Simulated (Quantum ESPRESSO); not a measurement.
# NiSi2(111), stepped through the number of trilayers, part 2 of 7

What law, if any, do the results for NiSi2(111) follow against the number of trilayers?

Quantum ESPRESSO 7.5; plane-wave DFT, PBE, GBRV ultrasoft pseudopotentials.

So far. Step 2 (Variable-cell relaxation of the reference):  The last row is no step: it is a fresh SCF in the final cell with a new plane-wave basis, -0 meV from the row before. The relaxed cell has a = 3.857, c = 9.412 Å (conventional setting).

### 3. SCF with pw.x of the reference

A bulk run at that cell gives the reference energy and levels.

Contents of ref.bulk.in:

```
&control
  prefix = 'ref.bulk'
  outdir = './out'
  pseudo_dir = './pseudo'
  calculation = 'scf'
  tprnfor = .true.
/
&system
  ibrav = 0
  nat = 9
  ntyp = 2
  ecutwfc = 40
  ecutrho = 200
  occupations = 'smearing'
  smearing = 'mv'
  degauss = 0.02
/
&electrons
  conv_thr = 1e-09
  mixing_beta = 0.4
  electron_maxstep = 120
/
ATOMIC_SPECIES
  Ni  58.6934  ni_pbe_v1.4.uspp.F.UPF
  Si  28.0850  si_pbe_v1.uspp.F.UPF
CELL_PARAMETERS angstrom
  3.85686939100000 0.00000000000000 0.00000000000000
  -1.92843469600000 3.34014687200000 0.00000000000000
  0.00000000000000 0.00000000000000 9.41232136500000
ATOMIC_POSITIONS crystal
  Ni  0.000000000000 0.000000000000 0.000000000000
  Si  0.333333333300 0.666666666700 0.082849172700
  Si  0.666666666700 0.333333333300 0.917150827300
  Ni  0.333333333300 0.666666666700 0.333332990500
  Si  0.666666666700 0.333333333300 0.416182662700
  Si  0.000000000000 0.000000000000 0.250483947600
  Ni  0.666666666700 0.333333333300 0.666667009500
  Si  0.000000000000 0.000000000000 0.749516052400
  Si  0.333333333300 0.666666666700 0.583817337300
K_POINTS automatic
  12 12 5 0 0 0
```

Run with:

```sh
OMP_NUM_THREADS=1 mpirun -n 4 pw.x -nk 4 -in ref.bulk.in > ref.bulk.out
```

Log:

```text
[banner, memory and clock lines left out]
Program PWSCF v.7.5 starts
[citation notice left out]

[...]
Message from routine setup:
[...]
bravais-lattice index     =            0
     lattice parameter (alat)  =       7.2884  a.u.
     unit-cell volume          =     818.2648 (a.u.)^3
     number of atoms/cell      =            9
     number of atomic types    =            2
     number of electrons       =        78.00
     number of Kohn-Sham states=           47
     kinetic-energy cutoff     =      40.0000  Ry
     charge density cutoff     =     200.0000  Ry
     scf convergence threshold =      1.0E-09
     mixing beta               =       0.4000
     number of iterations used =            8  plain     mixing
     Exchange-correlation= SLA  PW   PBE  PBE
                           (   1   4   3   4   0   0   0)

[...]
PseudoPot. # 1 for Ni read from file:
     ./pseudo/ni_pbe_v1.4.uspp.F.UPF
     Pseudo is Ultrasoft + core correction, Zval = 18.0
     Generated by new atomic code, or converted to UPF format
     Using radial grid of  865 points,  6 beta functions with:
                l(1) =   0
                l(2) =   0
                l(3) =   1
                l(4) =   1
                l(5) =   2
                l(6) =   2
     Q(r) pseudized with 10 coefficients,  rinner =    0.980   0.980   0.980
                                                       0.980   0.980

     PseudoPot. # 2 for Si read from file:
     ./pseudo/si_pbe_v1.uspp.F.UPF
     Pseudo is Ultrasoft + core correction, Zval =  4.0
     Generated by new atomic code, or converted to UPF format
     Using radial grid of  899 points,  6 beta functions with:
                l(1) =   0
                l(2) =   0
                l(3) =   1
                l(4) =   1
                l(5) =   2
                l(6) =   2
     Q(r) pseudized with  8 coefficients,  rinner =    0.900   0.900   0.900
                                                       0.900   0.900

     atomic species   valence    mass     pseudopotential
     Ni               18.00    58.69340     Ni( 1.00)
     Si                4.00    28.08500     Si( 1.00)

     12 Sym. Ops., with inversion, found

[...]
number of k points=    81  Marzari-Vanderbilt smearing, width (Ry)=  0.0200
[...]
Dense  grid:    39117 G-vectors     FFT dimensions: (  36,  36,  81)

     Smooth grid:    28013 G-vectors     FFT dimensions: (  30,  30,  72)

     Check: negative core charge=   -0.000009

     Initial potential from superposition of free atoms

     starting charge      71.9960, renormalised to      78.0000
     Starting wfcs are   63 randomized atomic wfcs

     per-process dynamical memory:    97.2 Mb

     Self-consistent Calculation

     iteration #  1     ecut=    40.00 Ry     beta= 0.40
     Davidson diagonalization with overlap
     ethr =  1.00E-02,  avg # of iterations =  7.1

     total energy              =   -1016.73421201 Ry
     estimated scf accuracy    <     157.30998893 Ry

     iteration #  2     ecut=    40.00 Ry     beta= 0.40
[...]
total energy              =   -1087.44913150 Ry
     estimated scf accuracy    <     106.20917263 Ry

     iteration #  3     ecut=    40.00 Ry     beta= 0.40
[...]
total energy              =   -1086.50263891 Ry
     estimated scf accuracy    <      24.08463472 Ry

     iteration #  4     ecut=    40.00 Ry     beta= 0.40
[...]
total energy              =   -1088.30392035 Ry
     estimated scf accuracy    <       3.29409956 Ry

     iteration #  5     ecut=    40.00 Ry     beta= 0.40
[...]
total energy              =   -1086.74912850 Ry
     estimated scf accuracy    <       2.44137494 Ry

     iteration #  6     ecut=    40.00 Ry     beta= 0.40
[...]
total energy              =   -1089.01401436 Ry
     estimated scf accuracy    <      13.98584655 Ry

[...]
iteration # 24     ecut=    40.00 Ry     beta= 0.40
[...]
total energy              =   -1087.63676014 Ry
     estimated scf accuracy    <       0.00000030 Ry

     iteration # 25     ecut=    40.00 Ry     beta= 0.40
[...]
total energy              =   -1087.63676018 Ry
     estimated scf accuracy    <          1.7E-09 Ry

     iteration # 26     ecut=    40.00 Ry     beta= 0.40
[...]
total energy              =   -1087.63676018 Ry
     estimated scf accuracy    <          1.0E-09 Ry

     iteration # 27     ecut=    40.00 Ry     beta= 0.40
[...]
End of self-consistent calculation

          k = 0.0000 0.0000 0.0000 (  3533 PWs)   bands (ev):

   -91.8038 -91.8037 -91.8037 -52.2016 -52.2016 -52.2016 -52.2016 -52.2016
   -52.2016 -52.2014 -52.2014 -52.2009  -0.8890   0.7011   0.7011   4.9136
     4.9136   7.7032   7.7032   7.7212   8.0474   8.0474   8.0474   8.0474
     9.3648   9.3648   9.3648   9.3648   9.3879   9.3879   9.7009   9.7010
    12.0507  12.0507  12.0507  12.0507  12.2758  14.0955  14.0956  14.4434
    14.4434  14.4771  14.8218  14.8218  14.8219  14.8219  15.0458

          k = 0.0000 0.0000 0.0820 (  3528 PWs)   bands (ev):

   -91.8038 -91.8037 -91.8037 -52.2017 -52.2016 -52.2016 -52.2016 -52.2016
   -52.2015 -52.2015 -52.2012 -52.2010  -0.8238   0.1391   1.3658   3.9998
     5.7929   7.5794   7.7243   7.7243   7.9665   7.9665   8.0983   8.0983
     9.3135   9.3135   9.3557   9.3749   9.3749   9.4655   9.4655  10.2452
    11.6427  11.6427  12.2577  12.5361  12.5361  13.6787  13.7938  14.0897
    14.0897  14.3195  14.6435  14.6435  15.1026  15.1026  15.4010

[...]
the Fermi energy is    12.7663 ev

!    total energy              =   -1087.63676018 Ry
     estimated scf accuracy    <          1.2E-10 Ry
     smearing contrib. (-TS)   =      -0.00142521 Ry
     internal energy E=F+TS    =   -1087.63533497 Ry

     The total energy is F=E-TS. E is the sum of the following terms:
     one-electron contribution =    -879.13552319 Ry
     hartree contribution      =     477.66186219 Ry
     xc contribution           =    -133.04556963 Ry
     ewald contribution        =    -553.11610435 Ry

     convergence has been achieved in  27 iterations

     Forces acting on atoms (cartesian axes, Ry/au):

     atom    1 type  1   force =     0.00000000   -0.00000000    0.00000000
     atom    2 type  2   force =     0.00000000    0.00000000   -0.00004241
     atom    3 type  2   force =     0.00000000    0.00000000    0.00004241
     atom    4 type  1   force =    -0.00000000   -0.00000000   -0.00001077
     atom    5 type  2   force =    -0.00000000   -0.00000000   -0.00004261
     atom    6 type  2   force =     0.00000000   -0.00000000    0.00004251
     atom    7 type  1   force =    -0.00000000   -0.00000000    0.00001077
     atom    8 type  2   force =     0.00000000    0.00000000   -0.00004251
     atom    9 type  2   force =    -0.00000000   -0.00000000    0.00004261

     Total force =     0.000105     Total SCF correction =     0.000041
     SCF correction compared to forces is large: reduce conv_thr to get better values

[...]
```

Wall time 3 min (4 MPI ranks of Arm Neoverse V1, shared host); peak memory 0.64 GiB; 12 min of CPU time.

This step gave:

| Property | Result |
| --- | --- |
| free energy | -14798.0520 eV |

(Continued in part 3 of 7.)

[Logs are printed without paths, hosts, clocks, repeated set-up lines and the standing remarks that a program may print on its own settings, such as how far it seeks lower states.]

[Hosts, paths, dates, database ids (printed as entryN), source tags and the programs' standing remarks are cut or masked in the printed files.]

[Maps of the electrostatic potential energy from the unnamed code leave out the sawtooth potential of an applied field or a dipole correction, so their vacuum need not be flat; planar profiles and work functions include it.]
